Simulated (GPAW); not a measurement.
Planning a run of GPAW 26.7.0 on GeBr2 (2H monolayer). The input:

```python
import json
import numpy as np
from gpaw.mpi import world
from gpaw.response.g0w0 import G0W0

gw = G0W0('full.gpw',
    filename='gw',
    kpts=[0, 4, 9],
    bands=(7, 11),
    ecut=24,
    nbands=50,
    truncation='2D',
    integrate_gamma='sphere',
    q0_correction=True,
    frequencies={'type': 'nonlinear', 'domega0': 0.15, 'omega2': 15.0},
    eta=0.1,
    nblocksmax=True)
gw.calculate()
res = {mode: {k: v for k, v in r.items() if k != 'sigma_eskwn'}
       for mode, r in gw.all_results.items()}

if world.rank == 0:
    with open('result.json', 'w') as f:
        json.dump(res, f, default=lambda x: x.tolist())
```

```sh
mpirun -n 8 gpaw python run.py
```

The stored states that it reads are on a 12×12×1 mesh. The cell holds 3 atoms: 1 Ge and 2 Br. Cell: a = 3.942 Å, b = 3.942 Å, c = 14.100 Å, α = 90.0°, β = 90.0°, γ = 120.0°. Vacuum lies along c.

**Question.** How long will it take on 8 MPI ranks of Arm Neoverse V2, shared host, and how much memory?

It took 58 s; on shared hardware allow 29 s to 1.9 min. Peak host memory was 3.3 GiB.

The screening grows as filled bands × empty bands × pairs of k points, times the square of the screening basis for the matrix.

[Paths, hosts, dates, memory and timing lines, banners, echoed tables and standing remarks are left out of the program output.]

[Logs are printed without paths, hosts, clocks, repeated set-up lines and the standing remarks that a program may print on its own settings, such as how far it seeks lower states.]

[Runs of the session that timed out or met a known fault of the program may be left out.]

[Hosts, paths, dates, database ids (printed as entryN), source tags and the programs' standing remarks are cut or masked in the printed files.]
